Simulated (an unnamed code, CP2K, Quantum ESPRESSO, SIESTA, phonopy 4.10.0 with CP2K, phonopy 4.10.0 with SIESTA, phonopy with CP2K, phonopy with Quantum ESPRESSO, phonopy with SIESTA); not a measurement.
# Ba3GeS (Pm-3m): zone-centre modes from displaced atoms, part 2 of 2

Aim: the zone-centre modes of Ba3GeS (Pm-3m) from the forces on displaced atoms, in more than one program.

Quantum ESPRESSO 7.5; DFT LDA, scalar-relativistic, plane waves, JTH PAW pseudopotentials (first level; the others are named where they enter).

So far, highest optical zone-centre mode (no LO-TO term) (cm⁻¹): step 5 (from forces to phonons, Quantum ESPRESSO LDA (own cell)) 265; step 8 (from forces to phonons, SIESTA LDA DZP (own cell)) 304; step 11 (from forces to phonons, SIESTA LDA TZP) 348.

The structure was built from a prototype and need not be the compound's stable phase.

**12. The two compared: Quantum ESPRESSO LDA JTH PAW 50 (own cell) and SIESTA LDA TZP**

Worked out from the results:

| Quantity | Value |
| --- | --- |
| root-mean-square difference | 50.17 cm⁻¹ |
| largest difference | 83.14 cm⁻¹ |

Optical modes, paired by symmetry label. Frequencies side by side, by row:

| q (reciprocal lattice) | mode | Quantum ESPRESSO LDA JTH PAW 50 (own cell) (cm⁻¹) | SIESTA LDA TZP (cm⁻¹) |
| --- | --- | --- | --- |
| 0 0 0 | 1 | -49.92 | -46.51 |
| 0 0 0 | 2 | -49.92 | -46.51 |
| 0 0 0 | 3 | -49.92 | -46.51 |
| 0 0 0 | 4 | -27.26 | 15.72 |
| 0 0 0 | 5 | -27.26 | 15.72 |
| 0 0 0 | 6 | -27.26 | 15.72 |
| 0 0 0 | 10 | 80.01 | 116 |
| 0 0 0 | 11 | 80.01 | 116 |
| 0 0 0 | 12 | 80.01 | 116 |
| 0 0 0 | 13 | 264.9 | 348 |
| 0 0 0 | 14 | 264.9 | 348 |
| 0 0 0 | 15 | 264.9 | 348 |

The largest difference on the solved modes is 83.1 cm⁻¹, 31 % of the first level's highest frequency, on a mode that goes from 265 to 348 cm⁻¹.

**13. Displaced cells, CP2K GFN1-xTB**

Extended tight binding keeps a minimal basis and fitted matrix elements, to save cost against DFT; its parameters were fitted to molecules.

This step: GFN1-xTB tight binding, periodic (CP2K 2026.2).

forces.py reads:

```python
import os
import numpy as np
from ase.io import read, write
from ase.calculators.cp2k import CP2K
from glob import glob

INP = '''&FORCE_EVAL
 &DFT
  &QS
   METHOD xTB
   EPS_DEFAULT 1E-12
   &XTB
    GFN_TYPE 1
    DO_EWALD T
    CHECK_ATOMIC_CHARGES F
   &END
  &END
  &POISSON
   &EWALD
    EWALD_TYPE SPME
    ALPHA 1.0
    GMAX 75
   &END
  &END
  &KPOINTS
   SCHEME MONKHORST-PACK 6 6 6
   GAMMA_CENTERED T
  &END
  &SCF
   EPS_SCF 1E-6
   SCF_GUESS ATOMIC
   ADDED_MOS 10
   &DIAGONALIZATION
   &END
   &MIXING
    METHOD BROYDEN_MIXING
    ALPHA 0.2
    NBUFFER 10
   &END
   &SMEAR
    METHOD FERMI_DIRAC
    ELECTRONIC_TEMPERATURE 1160
   &END
  &END
 &END
&END'''

def calculator(label):
    return CP2K(command='mpirun -n 4 cp2k.psmp -s', label=label, xc=None, basis_set=None, basis_set_file=None, potential_file=None,
                pseudo_potential=None, cutoff=None, max_scf=200, poisson_solver=None, stress_tensor=False, print_level='MEDIUM', inp=INP)

forces = []
for name in sorted(glob('POSCAR-*')):
    atoms = read(name, format='vasp')
    atoms.calc = calculator(name.replace('POSCAR', 'disp'))
    forces.append(atoms.get_forces())
    print(name, 'energy', round(atoms.get_potential_energy(), 6), 'eV  largest force', round(float(abs(forces[-1]).max()), 5), 'eV/A', flush=True)
    atoms.calc.close()
np.save('forces.npy', np.array(forces))
```

POSCAR reads:

```
Ge S  Ba
 1.0000000000000000
     5.8345852999999996    0.0000000000000000    0.0000000000000000
     0.0000000000000000    5.8345852999999996    0.0000000000000000
     0.0000000000000000    0.0000000000000000    5.8345852999999996
 Ge  S   Ba 
   1   1   3
Direct
  0.0000000000000000  0.0000000000000000  0.0000000000000000
  0.4999999999999999  0.4999999999999999  0.4999999999999999
  0.4999999999999999  0.4999999999999999  0.0000000000000000
  0.4999999999999999  0.0000000000000000  0.4999999999999999
  0.0000000000000000  0.4999999999999999  0.4999999999999999
```

displace.py reads:

```python
import phonopy
from phonopy.interface.calculator import read_crystal_structure, write_supercells_with_displacements

cell, info = read_crystal_structure('POSCAR', interface_mode='vasp')
ph = phonopy.Phonopy(cell, supercell_matrix=[1, 1, 1], primitive_matrix='P')
ph.generate_displacements(distance=0.03)
write_supercells_with_displacements('vasp', ph.supercell, ph.supercells_with_displacements)
ph.save('phonopy_disp.yaml')
print(len(ph.supercells_with_displacements), 'displaced supercells of', len(ph.supercell), 'atoms')
```

Launch:

```
python displace.py
python forces.py
```

Numbers from this step:

```yaml
net_force_left_over_by_displaced_cell: 0, 0, 0 eV/Å
```

The largest force components lie between 0.023 and 0.14 eV/Å.

**14. Force constants by phonopy, CP2K GFN1-xTB**

phonons.py reads:

```python
import numpy as np
import phonopy

ph = phonopy.load('phonopy_disp.yaml', produce_fc=False, is_nac=False)
f = np.load('forces.npy')
ph.forces = f - f.mean(axis=1, keepdims=True)
ph.produce_force_constants()
ph.symmetrize_force_constants()
ph.run_qpoints([[0, 0, 0]])
print('THz', np.round(ph.qpoints.frequencies[0], 3))
ph.set_irreps([0, 0, 0], degeneracy_tolerance=0.05)
ph.show_irreps()
```

Launch:

```
python phonons.py
```

Worked out from the results:

```yaml
highest_optical_zone_centre_mode_no_lo_to_term: 220.7 cm⁻¹
lowest_optical_zone_centre_mode: -61.57 cm⁻¹
```

No LO-TO term; unit eigenvectors of the mass-weighted matrix. The modes at Γ (shares of kinetic energy by element, %) (negative means imaginary):

| mode | frequency (cm⁻¹) | symmetry | Ge % | S % | Ba % |
| --- | --- | --- | --- | --- | --- |
| 1 | -61.6 | T1u | 81 | 0 | 19 |
| 2 | -61.6 | T1u | 81 | 0 | 19 |
| 3 | -61.6 | T1u | 81 | 0 | 19 |
| 4 | -18.9 | T2u | 0 | 0 | 100 |
| 5 | -18.9 | T2u | 0 | 0 | 100 |
| 6 | -18.9 | T2u | 0 | 0 | 100 |
| 7 | 0.0 | T1u | 14 | 6 | 80 |
| 8 | 0.0 | T1u | 14 | 6 | 80 |
| 9 | 0.0 | T1u | 14 | 6 | 80 |
| 10 | 63.1 | T1u | 5 | 13 | 82 |
| 11 | 63.1 | T1u | 5 | 13 | 82 |
| 12 | 63.1 | T1u | 5 | 13 | 82 |
| 13 | 220.7 | T1u | 0 | 81 | 19 |
| 14 | 220.7 | T1u | 0 | 81 | 19 |
| 15 | 220.7 | T1u | 0 | 81 | 19 |

Displacements in mode 2 (-61.6 cm⁻¹), the largest set to 1:
```
Ge1  0.02 -0.03  1.00
S2   0.00  0.00  0.01
Ba3 -0.01  0.01 -0.03
Ba4 -0.01  0.00 -0.25
Ba5  0.00  0.01 -0.25
```

Displacements in mode 14 (220.7 cm⁻¹), the largest set to 1:
```
Ge1  0.00 -0.01 -0.01
S2   0.00  0.45  1.00
Ba3  0.00  0.00 -0.23
Ba4  0.00 -0.11  0.00
Ba5  0.00  0.00  0.00
```

The highest optical mode goes from 265 cm⁻¹ in the first level to 221 cm⁻¹ in the same cell, which was relaxed with LDA and not with GFN1-xTB.

**15. Side by side: Quantum ESPRESSO LDA JTH PAW 50 (own cell) and CP2K GFN1-xTB**

Numbers from this step:

| Item | Value |
| --- | --- |
| root-mean-square difference | 24.73 cm⁻¹ |
| largest difference | 44.2 cm⁻¹ |

Optical modes, paired by symmetry label. Frequencies side by side, by row:

| q (reciprocal lattice) | mode | Quantum ESPRESSO LDA JTH PAW 50 (own cell) (cm⁻¹) | CP2K GFN1-xTB (cm⁻¹) |
| --- | --- | --- | --- |
| 0 0 0 | 1 | -49.92 | -61.57 |
| 0 0 0 | 2 | -49.92 | -61.57 |
| 0 0 0 | 3 | -49.92 | -61.57 |
| 0 0 0 | 4 | -27.26 | -18.85 |
| 0 0 0 | 5 | -27.26 | -18.85 |
| 0 0 0 | 6 | -27.26 | -18.85 |
| 0 0 0 | 10 | 80.01 | 63.08 |
| 0 0 0 | 11 | 80.01 | 63.08 |
| 0 0 0 | 12 | 80.01 | 63.08 |
| 0 0 0 | 13 | 264.9 | 220.7 |
| 0 0 0 | 14 | 264.9 | 220.7 |
| 0 0 0 | 15 | 264.9 | 220.7 |

The largest difference on the solved modes is 44.2 cm⁻¹, 17 % of the first level's highest frequency, on a mode that goes from 265 to 221 cm⁻¹.

**16. All levels side by side**

Results are set side by side.

Optical modes at the zone centre, no LO-TO term. Levels:

| level | volume (Å³/atom) | highest (cm⁻¹) | median (cm⁻¹) | lowest optical (cm⁻¹) | imaginary modes |
| --- | --- | --- | --- | --- | --- |
| Quantum ESPRESSO LDA JTH PAW 50 (own cell) | 39.73 | 264.9 | 26.4 | -49.9 | 6 |
| SIESTA LDA DZP (own cell) | 42.72 | 304.4 | 69.8 | -42.3 | 3 |
| SIESTA LDA TZP | 39.73 | 348 | 65.9 | -46.5 | 3 |
| CP2K GFN1-xTB | 39.73 | 220.7 | 22.1 | -61.6 | 6 |

The highest mode spans 220.7 to 348.0 cm⁻¹ over the rows.

**17. Outcome**

| Item | Value |
| --- | --- |
| space group after relaxation | Pm-3m |
| highest and lowest optical mode, Quantum ESPRESSO LDA JTH PAW 50 (own cell) | 265 and -50 cm⁻¹ |
| highest and lowest optical mode, SIESTA LDA DZP (own cell) | 304 and -42 cm⁻¹ |
| highest and lowest optical mode, SIESTA LDA TZP | 348 and -46 cm⁻¹ |
| highest and lowest optical mode, CP2K GFN1-xTB | 221 and -62 cm⁻¹ |
| highest optical zone-centre mode (no LO-TO term) (first level) | 264.9 cm⁻¹ |

In words: With Quantum ESPRESSO LDA the optical modes of Ba3GeS at the zone centre run from 50i to 265 cm⁻¹, so the structure is a saddle point at this level. In the first level's cell, CP2K GFN1-xTB misses Quantum ESPRESSO LDA JTH PAW 50 by 9.3 %, and SIESTA LDA TZP, the farthest of those kept, misses it by 19 % of its highest frequency (root mean square). Each in its own relaxed cell, SIESTA LDA DZP misses Quantum ESPRESSO LDA JTH PAW 50 by 14 % of its highest frequency (root mean square). Of the further levels SIESTA LDA DZP (own cell) and SIESTA LDA TZP stand closest, 8.4 % apart by the same measure, nearer to each other than either is to the first. Imaginary modes count as negative numbers here; near zero a small change of the force constants moves a frequency far, so these shares overstate differences in soft modes and another measure could rank the levels otherwise. Run on this crystal but set aside and not shown: SIESTA LDA DZP (a grid too coarse for forces; it missed the first level by 133 % in the root mean square). Every level has imaginary modes at the zone centre, so this structure is a saddle point. Fitted and semiempirical models are trusted only near the systems that they were fitted to. These are harmonic frequencies at zero temperature: anharmonic shifts and linewidths and thermal expansion are left out. Spin-orbit coupling is left out, which can matter for the heavy elements here. The functional closes or nearly closes the gap here, so the crystal was run with smearing as for a metal, whatever it is in nature. The unnamed code's run uses PAW files made for PBE under another functional. The structure is a hypothetical one, built on a prototype. The electrons are smeared by 0.0999611 and 0.1 eV in the forces, which acts like an electron temperature; in a metal or semimetal, modes can move by several per cent with it and with the k mesh.

[Host names and launcher messages were left out of these logs when they were recorded.]

[Logs are printed without paths, hosts, clocks, repeated set-up lines and the standing remarks that a program may print on its own settings, such as how far it seeks lower states.]

[Hosts, paths, dates, database ids (printed as entryN), source tags and the programs' standing remarks are cut or masked in the printed files.]
